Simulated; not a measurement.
**What other settings do to the phonons of InBi (model cell, started as NiAs type)**

Aim: a phonon run on InBi (model cell, started as NiAs type) at the usual settings, then tests of other inputs against it.

Program: an electronic-structure code. Level of theory: DFT PBEsol, scalar-relativistic, plane waves, PAW. Results are calculated unless marked as measured.

The structure was built from a prototype and need not be the compound's stable phase.

**1. Set-up**

Symmetry: P6_3/mmc, No. 194, hexagonal system. Conventional cell: a = 4.182 Å, b = 4.182 Å, c = 7.899 Å, α = 90.00°, β = 90.00°, γ = 120.00°. Nearest to In lie 6 Bi at 3.12 Å. Bi has 6 In at 3.12 Å nearest. Farther neighbours are not listed.

**2. Zone-centre response**

The cell comes from relaxations at this level that are not shown. The zone centre comes first: it holds the modes that light can see, as far as symmetry allows. No field response is asked, since the mesh shows no gap.

input.yaml

```yaml
crystal:
  lattice:
    - [4.1817776876, 0.0, 0.0]
    - [-2.0908888438, 3.6215257104, 0.0]
    - [0.0, 0.0, 7.8990694207]
  atoms:
    - { symbol: In, position: [0.0, 0.0, 0.0] }
    - { symbol: In, position: [0.0, 0.0, 0.5] }
    - { symbol: Bi, position: [0.3333333333, 0.6666666667, 0.25] }
    - { symbol: Bi, position: [0.6666666667, 0.3333333333, 0.75] }
kpoints:
  mp_grid: { grid: [12, 12, 6] }
hamiltonian:
  xc: pbesol
scf:
  occupations: { method: methfessel_paxton, width: 0.2 }
output:
  eigenvalues: true
phonons:
  method: dfpt
```

Command:

```
$ dft run input.yaml --threads 4 --pin off --max-ram 7168MiB --backend cpu --events-out ev --progress --plain --runs-dir out
```

Numbers of over 12 decimals in the logs are rounded to 6 here.

The program printed:

```text
Engine: dft, x86_64-unknown-linux-gnu
Pseudopotentials: kind: paw
Pseudopotential: In, paw, valence charge 13, recommended cutoff 420 eV (normal), In.paw
Pseudopotential: Bi, paw, valence charge 15, recommended cutoff 420 eV (normal), Bi.paw
Functional definition: PBEsol
  exchange = pbesol_x
  correlation = pbesol_c
Crystal: 4 atoms, lattice volume = 119.627 Å³
Basis set: ecut = 420 eV, 2301 PW (Γ), exchange–correlation on 60×60×108 points (8 copies of the dense FFT grid, shifted against one another)
Bands: 34, of which v1, the nominal top of the filled ones, is band 28 counted from 1 (27 counted from 0)
Symmetry: 24 space group operations
k-points: 242 of 864 (irreducible under 2 space group operations, time reversal used)
Non-local potential: In, projectors of the file, l = 0: 2, l = 1: 2, l = 2: 2, l = 3: 2
Non-local potential: Bi, projectors of the file, l = 0: 2, l = 1: 2, l = 2: 2, l = 3: 2
PAW form: soft (Blöchl's): semilocal exchange-correlation on the pseudo side does not see the compensation charge
PAW frozen core: In, regenerated for the run's functional, and the local potential with it (the file was generated under x = pbe(κ = 0.804, μ = 0.219515), c = pbe(β = 0.066725))
PAW frozen core: Bi, regenerated for the run's functional, and the local potential with it (the file was generated under x = pbe(κ = 0.804, μ = 0.219515), c = pbe(β = 0.066725))
PAW one-centre angular grid: In, 590 points (default); XC on 64 Gauss nodes
PAW one-centre angular grid: Bi, 590 points (default); XC on 64 Gauss nodes
Initial density: superposition of atomic densities (neutral atoms: chi_scale 0, normalization atom), corrected by the library's trained network
Initial wavefunctions: pseudopotential atomic-orbital guess
Functional: x = pbesol(κ = 0.804, μ = 0.123457), c = pbesol(β = 0.046)
SCF iter   1: F=—  HF=-35534.549610 eV  |F-HF|=—  |Δ(HF+E_count)|=         —  Δρ=2.82e-3  dr2=8.39e-3  ethr=1.77e-3  ⟨swp⟩=6.2  Hψ=36682  notcnv=0
preconditioner: auto → Kerker (q_TF=auto, 2.404 Å⁻¹)  [metal: Δε(μ)=0.041 eV  Ē_g=17.530 eV  σ=0.200 eV  W_gap=0.17  n_scr=36 (ndim 8)  ℏωp=25.4 eV  f_vac=0.000  D(μ)=1.95/eV (n_scr^D=4)]
SCF iter   2: F=—  HF=-35534.545847 eV  |F-HF|=—  |Δ(HF+E_count)|=   3.76e-3  S|Δr|=    0.00e0  Δρ=1.25e-3  dr2=2.29e-3  ethr=1.50e-5  ⟨swp⟩=2.0  Hψ=13198  notcnv=0
SCF iter   3: F=—  HF=-35534.545292 eV  |F-HF|=—  |Δ(HF+E_count)|=   5.56e-4  S|Δr|=    0.00e0  Δρ=3.79e-4  dr2=2.81e-4  ethr=4.08e-6  ⟨swp⟩=2.2  Hψ=12862  notcnv=0
SCF iter   4: F=—  HF=-35534.545258 eV  |F-HF|=—  |Δ(HF+E_count)|=   3.34e-5  S|Δr|=    0.00e0  Δρ=1.38e-4  dr2=4.71e-5  ethr=5.01e-7  ⟨swp⟩=1.5  Hψ=8760  notcnv=0
SCF iter   5: F=—  HF=-35534.545257 eV  |F-HF|=—  |Δ(HF+E_count)|=   8.89e-7  S|Δr|=    0.00e0  Δρ=4.41e-5  dr2=4.25e-6  ethr=8.42e-8  ⟨swp⟩=2.9  Hψ=13691  notcnv=0
SCF iter   6: F=—  HF=-35534.545245 eV  |F-HF|=—  |Δ(HF+E_count)|=   1.25e-5  S|Δr|=    0.00e0  Δρ=1.32e-5  dr2=3.45e-7  ethr=7.59e-9  ⟨swp⟩=2.0  Hψ=9922  notcnv=0
SCF iter   7: F=—  HF=-35534.545245 eV  |F-HF|=—  |Δ(HF+E_count)|=   3.94e-8  S|Δr|=    0.00e0  Δρ=2.62e-6  dr2=1.29e-8  ethr=6.16e-10  ⟨swp⟩=3.0  Hψ=15183  notcnv=0
SCF iter   8: F=—  HF=-35534.545245 eV  |F-HF|=—  |Δ(HF+E_count)|=   2.21e-9  S|Δr|=    0.00e0  Δρ=6.66e-7  dr2=4.88e-10  ethr=2.31e-11  ⟨swp⟩=2.0  Hψ=14718  notcnv=0
SCF iter   9: F=—  HF=-35534.545245 eV  |F-HF|=—  |Δ(HF+E_count)|=  8.00e-11  S|Δr|=    0.00e0  Δρ=1.29e-7  dr2=2.69e-11  ethr=1.00e-12  ⟨swp⟩=3.0  Hψ=15611  notcnv=0
SCF iter  10: F=-35534.545245 eV  HF=-35534.545245 eV  |F-HF|=7.28e-12  |Δ(HF+E_count)|=  7.28e-12  S|Δr|=    0.00e0  Δρ=2.40e-8  dr2=1.15e-12  ethr=1.00e-12  ⟨swp⟩=9.4  Hψ=39682  notcnv=0
SCF 1 converged in 10 iterations: F = -35534.545245 eV  dr2 = 1.15e-12
  greatest PAW one-centre occupation: 0.987 electrons in one spin orbital (limit 2), on the Bi atom at site 3 (counted from 0), in its partial waves of l = 2
DFPT response loops at Γ: preconditioner auto → Kerker (q_TF=auto, 2.404 Å⁻¹) (partly filled bands, converged f_vac=0.000); β = 1.00, the filter's whole step (`scf.mixing.beta` (0.50) is not read by the response loops under this deck's `scf.mixing.preconditioner`; to damp them name `kerker` or `kerker_dos`, under which they read `scf.mixing.beta`, and type it under 1.00, their step now; both keys bind the ground state too); Broyden in place of MSR1
SCF converged after 10 iterations
Stability not checked: this state was not tested for a lower state beside it, because cold or Methfessel-Paxton smearing, or corrected tetrahedra, fill the levels in a way that the test cannot read (fill_not_monotonic; see scf.lower_state_search)
Free energy (F): -35534.545245 eV
Harris-Foulkes:  -35534.545245 eV  (|F-HF|=7.28e-12)
Internal energy: -35534.548564 eV  (E = F + TS)
E sigma→0 (E₀):  -35534.546075 eV
Entropy (-TS):   0.003319 eV (0.830 meV/atom)
Fermi energy:    10.004287 eV
--- Per-component energies (eV) ---
  E_band       = -256.703599
  E_kinetic    = 1090.716574
  E_local      = -5254.376990  (includes V_loc(G=0)·N_el)
  E_nonlocal   = 1857.828848
  E_hartree    = 1856.233039
  E_xc         = -727.954629
  E_vxc        = -488.542782  (∫ρ·V_xc dr)
  E_paw        = -29183.995242  (= ΣΔE_a)
  E_vpaw       = -1174.794449  (= ΣTr[D̂ρ^β])
  E_aug_tail   = -0.000870  (compensation charges beyond the density's cutoff)
  E_ewald      = -5173.650603
  E_core_change = 0.651309  (= ΣΔE_core)
  E_smearing   = 0.003319  (= −TS)
  E_closure    = -0.000000  (closes the sum)
  Σ components = -35534.545245   (vs F -35534.545245, Δ=0.00e0)
--- Band table (eV; the first three rows and the last of 242) ---
  k-point 0: bands = [... 24 lower, 8.8899, 10.5594, 10.5594, 11.1198, 11.1198, 12.1938, 14.2080, 14.2080, ... 2 higher]
  k-point 1: bands = [... 24 lower, 9.6581, 10.5955, 10.5955, 11.0817, 11.0817, 12.1233, 14.1947, 14.1947, ... 2 higher]
  k-point 2: bands = [... 24 lower, 10.6415, 10.6955, 10.6955, 10.9773, 10.9773, 11.8801, 14.1937, 14.1937, ... 2 higher]
  k-point 241: bands = [... 24 lower, 7.0046, 7.0046, 8.5065, 8.5065, 10.8127, 10.8127, 11.9878, 11.9878, ... 2 higher]
--- Phonons (Γ-DFPT): 4 representative perturbations + reference, on 242 of 864 k-points (Σ response iterations 12) ---
  k mesh reduced under 2 symmetry operations, with k and −k counted as one. Each operation leaves every solved perturbation unchanged. A smaller set is not used because it would not reduce the number of displacements times k-points to solve
  ASR residual: 5.001e-5 → 0.000e0 eV/Å²; symmetrization residual: 3.669e-5 eV/Å²
  ASR residual per site (eV/Å²): 5.00e-5 5.00e-5 4.50e-5 4.50e-5
  Γ frequencies (cm⁻¹): 0.00 0.00 0.00 57.61 57.61 69.59 74.50 74.50 95.59 95.59 102.26 105.75
  non-analytic LO–TO correction: not included (Born effective charges unavailable; polar crystals: no LO–TO splitting at Γ)
```

Elapsed: 61 s, on 4 threads of Intel Xeon 6975P-C (Granite Rapids), shared host; peak memory 3.5 GiB; 3.8 min of CPU time.

In the SCF lines HF is the Harris–Foulkes energy and dr2 the Hartree energy of the density residual, in eV; the loop may stop once dr2 is under the threshold and the program's other checks hold. Hψ counts applications of the Hamiltonian.

This step gave:

| Property | Result |
| --- | --- |
| volume per atom | 29.91 Å³ |
| gap on the k-mesh | 0 eV |
| sum-rule residual before enforcement | 5.00e-5 eV/Å² |
| point group | 6/mmm |
| highest optical mode at the zone centre (no LO-TO term) | 105.8 cm⁻¹ |
| lowest optical zone-centre mode | 57.61 cm⁻¹ |

Patterns of degenerate modes are one choice out of their space. Modes at Γ, with each element's share of the kinetic energy:

```csv
mode,frequency (cm⁻¹),symmetry,In %,Bi %
1,0.0,acoustic,35,65
2,0.0,acoustic,35,65
3,0.0,acoustic,35,65
4,57.6,E2g,0,100
5,57.6,E2g,0,100
6,69.6,B1g,0,100
7,74.5,E2u,100,0
8,74.5,E2u,100,0
9,95.6,E1u,65,35
10,95.6,E1u,65,35
11,102.3,A2u,65,35
12,105.8,B2u,100,0
```

Displacements in mode 5 (57.6 cm⁻¹), the largest set to 1:
```
In1  0.00  0.00  0.00
In2  0.00  0.00  0.00
Bi3  1.00  0.24  0.00
Bi4 -1.00 -0.24  0.00
```

Displacements in mode 12 (105.8 cm⁻¹), the largest set to 1:
```
In1  0.00  0.00  1.00
In2  0.00  0.00 -1.00
Bi3  0.00  0.00  0.00
Bi4  0.00  0.00  0.00
```

Before it was imposed, the acoustic sum rule was missed by 5.0e-5 eV/Å². Small misses are needed for a sound result but don't prove that mesh and cutoff are converged. The lowest optical mode is real, 57.6 cm⁻¹.

**3. Response at finite wavevector**

Stability and thermal properties need the whole zone. Linear response on a 3×3×2 q mesh gives force constants as far as a supercell of that size would.

input.yaml, as its differences from that of step 2:

```diff
@@ -20 +20,9 @@
   method: dfpt
+  qmesh: [3, 3, 2]
+  temperatures: { t_max: 1000, t_step: 50 }
+  qpath:
+    path:
+      - [[0.0, 0.0, 0.0], [0.5, 0.0, 0.0], [0.33333333, 0.33333333, 0.0], [0.0, 0.0, 0.0], [0.0, 0.0, 0.5], [0.5, 0.0, 0.5], [0.33333333, 0.33333333, 0.5], [0.0, 0.0, 0.5]]
+      - [[0.5, 0.0, 0.5], [0.5, 0.0, 0.0]]
+      - [[0.33333333, 0.33333333, 0.5], [0.33333333, 0.33333333, 0.0]]
+    npoints: 10
```

The program printed:

```text
Warning: phonons: the dynamical matrix that this run interpolates holds no multipole term above the dipole-dipole one, and a site of this crystal is no centre of inversion, so its interpolated transverse optical and acoustic branches and sound speeds can stay off near Gamma, and the density of states and the thermodynamics with them. What a run solves at a wave vector of phonons.qpoints, Gamma apart, where the deck admits one, is free of this, and under fd what a larger phonons.supercell samples
[...]
Crystal: 4 atoms, lattice volume = 119.627 Å³
Basis set: ecut = 420 eV, 2301 PW (Γ), exchange–correlation on 60×60×108 points (8 copies of the dense FFT grid, shifted against one another)
Bands: 34, of which v1, the nominal top of the filled ones, is band 28 counted from 1 (27 counted from 0)
Symmetry: 24 space group operations
k-points: 76 of 864
[...]
SCF iter   1: F=—  HF=-35534.549590 eV  |F-HF|=—  |Δ(HF+E_count)|=         —  Δρ=2.82e-3  dr2=8.40e-3  ethr=1.77e-3  ⟨swp⟩=6.2  Hψ=11486  notcnv=0
[...]
SCF iter  10: F=-35534.545245 eV  HF=-35534.545245 eV  |F-HF|=2.18e-11  |Δ(HF+E_count)|=  1.46e-11  S|Δr|=    0.00e0  Δρ=2.37e-8  dr2=1.11e-12  ethr=1.00e-12  ⟨swp⟩=9.4  Hψ=12526  notcnv=0
SCF 1 converged in 10 iterations: F = -35534.545245 eV  dr2 = 1.11e-12
[...]
iter 1 solved again at ethr=7.54e-8 eV; its pass at ethr=3.10e-3 eV (dr2=4.22e-5 eV) is discarded
SCF iter   1: F=—  HF=-35534.545221 eV  |F-HF|=—  |Δ(HF+E_count)|=         —  Δρ=2.47e-7  dr2=9.78e-11  ethr=7.54e-8  ⟨swp⟩=3.3  Hψ=19289  notcnv=0
eigensolver tolerance schedule: the retry pair's looser diagonalisation over-reported the residual by 432011.35 of it (diagonalisation noise at an unbounded share of the residual, at the tolerance the schedule requests for it); recorded, not acted on — ethr = c·dr2/N_el stays at c = 1.0e-1
[...]
SCF iter   2: F=—  HF=-35534.545245 eV  |F-HF|=—  |Δ(HF+E_count)|=   2.42e-5  S|Δr|=    0.00e0  Δρ=1.22e-7  dr2=2.27e-11  ethr=1.00e-12  ⟨swp⟩=4.1  Hψ=7531  notcnv=0
[...]
SCF iter   4: F=-35534.545245 eV  HF=-35534.545245 eV  |F-HF|=7.28e-12  |Δ(HF+E_count)|=  1.16e-10  S|Δr|=    0.00e0  Δρ=3.76e-8  dr2=2.23e-12  ethr=1.00e-12  ⟨swp⟩=2.8  Hψ=5108  notcnv=0
SCF 2 converged in 4 iterations: F = -35534.545245 eV  dr2 = 2.23e-12
phonons: the bands overlap, so this run is a metal and interpolates without the dipole-dipole term. If the crystal is really an insulator or semiconductor, its LO-TO splitting is missing
NSCF: frozen V_eff on 76 k-points
[...]
DFPT response loops at q = (0, 0, 0) (fractional): preconditioner auto → Kerker (q_TF=auto, 2.404 Å⁻¹) (partly filled bands, converged f_vac=0.000); β = 1.00, the filter's whole step (`scf.mixing.beta` (0.50) is not read by the response loops under this deck's `scf.mixing.preconditioner`; to damp them name `kerker` or `kerker_dos`, under which they read `scf.mixing.beta`, and type it under 1.00, their step now; both keys bind the ground state too); Broyden in place of MSR1
[...]
SCF converged after 10 iterations
[...]
Free energy (F): -35534.545245 eV
[...]
Internal energy: -35534.548564 eV  (E = F + TS)
E sigma→0 (E₀):  -35534.546075 eV
Entropy (-TS):   0.003319 eV (0.830 meV/atom)
Fermi energy:    10.004287 eV
[...]
--- Band table (eV; the first three rows and the last of 76) ---
  k-point 0: bands = [... 24 lower, 8.8899, 10.5594, 10.5594, 11.1198, 11.1198, 12.1938, 14.2080, 14.2080, ... 2 higher]
  k-point 1: bands = [... 24 lower, 9.6581, 10.5955, 10.5955, 11.0817, 11.0817, 12.1233, 14.1947, 14.1947, ... 2 higher]
  k-point 2: bands = [... 24 lower, 10.6415, 10.6955, 10.6955, 10.9773, 10.9773, 11.8801, 14.1937, 14.1937, ... 2 higher]
  k-point 75: bands = [... 24 lower, 6.3844, 6.3844, 9.5818, 9.5818, 9.7457, 9.7457, 11.2855, 11.2855, ... 2 higher]
--- Phonons (Γ-DFPT): 4 representative perturbations + reference (Σ response iterations 12) ---
  ASR residual: 7.443e-5 → 0.000e0 eV/Å²; symmetrization residual: 2.850e-5 eV/Å²
  ASR residual per site (eV/Å²): 4.26e-5 4.26e-5 7.44e-5 7.44e-5
[...]
--- Phonons (arbitrary-q DFPT): 6 irreducible q on the 3×3×2 mesh ---
  q = [0.0000, 0.0000, 0.0000] (star 1, of the zone-centre solve; hermiticity 1.51e-5, symmetrization 5.71e-12): -0.00 0.00 0.00 57.61 57.61 69.59 74.50 74.50 95.59 95.59 102.26 105.75
  q = [0.0000, 0.0000, -0.5000] (star 1, 4 solved perturbations in 590 linear systems a pass and spin channel, the states on 242 of 864 k-point pairs; hermiticity 2.01e-5, symmetrization 1.44e-10): 33.33 33.33 33.33 33.33 51.83 51.83 87.83 87.83 87.83 87.83 93.42 93.42
[...]
sum rule: each row above includes the acoustic sum rule's correction from the zone centre's row sums; it moved no ω² by more than (0.32 cm⁻¹)²
  mesh force constants: q→R imaginary residual 1.68e-16; ASR residual 7.443e-5 → 0.000e0 eV/Å²; symmetrization residual 4.441e-15 eV/Å²
  interpolated dispersion: 93 rows × 12 modes
  density of states and harmonic sums: on the 18×18×8 q-mesh, interpolated from the force constants of a 3×3×2 supercell (no non-analytic term)
  largest difference from the sums on the solved wave vectors: F 1.57e-1 eV, S 1.91e-4 and C_V 3.36e-5 eV/K
  zero-point energy: 0.049330 eV/cell   skipped modes (ω ≤ 0): 85, of them read as no rigid motion or as one in doubt: 82 (4.444e-1 modes/cell left out, lowest -16.69 cm⁻¹)   left out of the sums: 3.71e-2 of the cell's modes: C_V's classical limit lies that fraction below 3 k_B per atom; for a crystal, a wire or a layer, F and S can be off by more, and a phonons.interpolated_qmesh denser along its periods is the remedy for the sampling
```

Wall time 7.1 min (4 threads); peak memory 4.8 GiB; 27 min of CPU time.

This step gave:

```
sum-rule residual before enforcement                    : 7.44e-5 eV/Å²
lowest frequency on the path                            : -16.69 cm⁻¹
highest frequency on the path or at a solved wavevector : 118.7 cm⁻¹
lowest mode on the q mesh (acoustic modes at Γ apart)   : -16.69 cm⁻¹
```

Frequencies (cm⁻¹) solved at each irreducible wavevector; negative means imaginary. Frequencies by wavevector, by row:

```csv
q in reciprocal lattice units,star,mode 1,mode 2,mode 3,mode 4,mode 10,mode 11,mode 12
0 0 0,1,0,0,0,57.6,95.6,102.3,105.8
0 0 -0.5,1,33.3,33.3,33.3,33.3,87.8,93.4,93.4
0 0.3333 0,6,-8,21.8,23.2,49.9,97.2,101.2,113.7
0 0.3333 -0.5,6,24,24,37.2,37.2,91.1,105.5,105.5
0.3333 0.3333 0,2,-14.4,40.8,40.8,47.5,95.7,95.7,118.7
0.3333 0.3333 -0.5,2,-16.7,-16.7,29.5,29.5,104.8,107.5,107.5
```

Symmetry leaves 6 wavevectors to solve. The lowest mode among them, the acoustic zeros apart, lies at q = (0.333, 0.333, -0.5) and is imaginary, 16.7i cm⁻¹, so the energy falls along it.

**4. Test: looser force threshold**

The change under test: looser force threshold. Small displacements give small forces, which a loose threshold can swamp. Against the base run the input also has finite displacements, to which this key belongs, in place of linear response, in the unit cell and a cap on SCF iterations.

input.yaml, the sections that differ from step 3:

```yaml
scf:
  occupations: { method: methfessel_paxton, width: 0.2 }
  max_iter: 100
phonons:
  method: fd
  supercell: [1, 1, 1]
  dr2_threshold: 0.0001
  amplitude: 0.002
# crystal, kpoints, hamiltonian, output: as in step 3
```

The program printed:

```text
Warning: phonons.dr2_threshold = 1e-4 eV is looser than this run's default, which is 1e-7 eV or tighter. The error in the forces grows as the threshold's square root, so leave the key out unless less accurate forces are enough
[...]
Crystal: 4 atoms, lattice volume = 119.627 Å³
Basis set: ecut = 420 eV, 2301 PW (Γ), exchange–correlation on 60×60×108 points (8 copies of the dense FFT grid, shifted against one another)
Bands: 34, of which v1, the nominal top of the filled ones, is band 28 counted from 1 (27 counted from 0)
Symmetry: 24 space group operations
k-points: 76 of 864
[...]
SCF iter   1: F=—  HF=-35534.549581 eV  |F-HF|=—  |Δ(HF+E_count)|=         —  Δρ=2.82e-3  dr2=8.40e-3  ethr=1.77e-3  ⟨swp⟩=6.2  Hψ=11486  notcnv=0
[...]
SCF iter   5: F=-35534.545244 eV  HF=-35534.545244 eV  |F-HF|=4.23e-8  |Δ(HF+E_count)|=   6.96e-6  S|Δr|=    0.00e0  Δρ=4.36e-5  dr2=4.20e-6  ethr=8.08e-8  ⟨swp⟩=8.5  Hψ=14067  notcnv=0
SCF 1 converged in 5 iterations: F = -35534.545244 eV  dr2 = 4.20e-6
[...]
Symmetry: 2 space group operations
k-points: 242 of 864 (time reversal used)
[...]
SCF iter   2: F=-35534.545238 eV  HF=-35534.545239 eV  |F-HF|=8.80e-7  |Δ(HF+E_count)|=   7.99e-6  S|Δr|=    0.00e0  Δρ=4.00e-5  dr2=3.51e-6  ethr=1.29e-8  ⟨swp⟩=5.1  Hψ=32808  notcnv=0
SCF 2 converged in 2 iterations: F = -35534.545238 eV  dr2 = 3.51e-6
k-points: 296 of 864 (time reversal used)
[...]
SCF iter   2: F=-35534.545239 eV  HF=-35534.545240 eV  |F-HF|=2.05e-7  |Δ(HF+E_count)|=   8.31e-6  S|Δr|=    0.00e0  Δρ=3.70e-5  dr2=2.83e-6  ethr=9.56e-9  ⟨swp⟩=5.0  Hψ=38686  notcnv=0
SCF 3 converged in 2 iterations: F = -35534.545239 eV  dr2 = 2.83e-6
[...]
Symmetry: 6 space group operations
k-points: 100 of 864 (time reversal used)
[...]
SCF iter   2: F=-35534.545238 eV  HF=-35534.545238 eV  |F-HF|=3.01e-7  |Δ(HF+E_count)|=   8.18e-6  S|Δr|=    0.00e0  Δρ=3.84e-5  dr2=2.97e-6  ethr=1.03e-8  ⟨swp⟩=5.0  Hψ=12998  notcnv=0
SCF 4 converged in 2 iterations: F = -35534.545238 eV  dr2 = 2.97e-6
WARN: the harmonic batch's force constants are those of the typed 0.002 Å and are not confirmed by those of another step (scf.occupations.method, Limitations): at a shorter step the SCFs' stop would leave too much of the work: a tighter phonons.dr2_threshold lets one be taken
SCF converged after 5 iterations
[...]
Free energy (F): -35534.545244 eV
[...]
Internal energy: -35534.548562 eV  (E = F + TS)
E sigma→0 (E₀):  -35534.546074 eV
Entropy (-TS):   0.003318 eV (0.829 meV/atom)
Fermi energy:    10.004617 eV
[...]
--- Band table (eV; the first three rows and the last of 76) ---
  k-point 0: bands = [... 24 lower, 8.8904, 10.5597, 10.5597, 11.1199, 11.1199, 12.1945, 14.2085, 14.2085, ... 2 higher]
  k-point 1: bands = [... 24 lower, 9.6587, 10.5958, 10.5958, 11.0819, 11.0819, 12.1239, 14.1952, 14.1952, ... 2 higher]
  k-point 2: bands = [... 24 lower, 10.6421, 10.6957, 10.6957, 10.9775, 10.9775, 11.8807, 14.1940, 14.1940, ... 2 higher]
  k-point 75: bands = [... 24 lower, 6.3846, 6.3846, 9.5820, 9.5820, 9.7463, 9.7463, 11.2858, 11.2858, ... 2 higher]
--- Phonons: 3 displaced members + reference (amplitude 0.002 Å, Σ member SCF iterations 6) ---
  symmetry images taken by strict's conditions (phonons.symmetry_images: auto; settled by no image being taken that strict refuses)
  ASR residual: 1.052e-1 → 0.000e0 eV/Å²; symmetrization residual: 1.569e-3 eV/Å²
  largest component of a force at the reference: 1.5e-16 eV/Å
  ASR residual per site (eV/Å²): 8.26e-2 8.26e-2 1.05e-1 1.05e-1
[...]
zero-point energy: 0.051189 eV/cell   skipped modes (ω ≤ 0): 3   left out of the sums: 1.08e-4 of the cell's modes: C_V's classical limit lies that fraction below 3 k_B per atom; for a crystal, a wire or a layer, F and S can be off by more, and a phonons.interpolated_qmesh denser along its periods is the remedy for the sampling
```

The job ended after 16 s (4 threads; peak memory 1.2 GiB; 59 s of CPU time).

The run finished. A setting was moved off its sound value on purpose, so it serves as a test and not as the result.

The fault put into the input: a force threshold too loose for the displacement.

(Part 1 of 2 ends here.)

[Logs are printed without paths, hosts, clocks, repeated set-up lines and the standing remarks that a program may print on its own settings, such as how far it seeks lower states.]

[Hosts, paths, dates, database ids (printed as entryN), source tags and the programs' standing remarks are cut or masked in the printed files.]
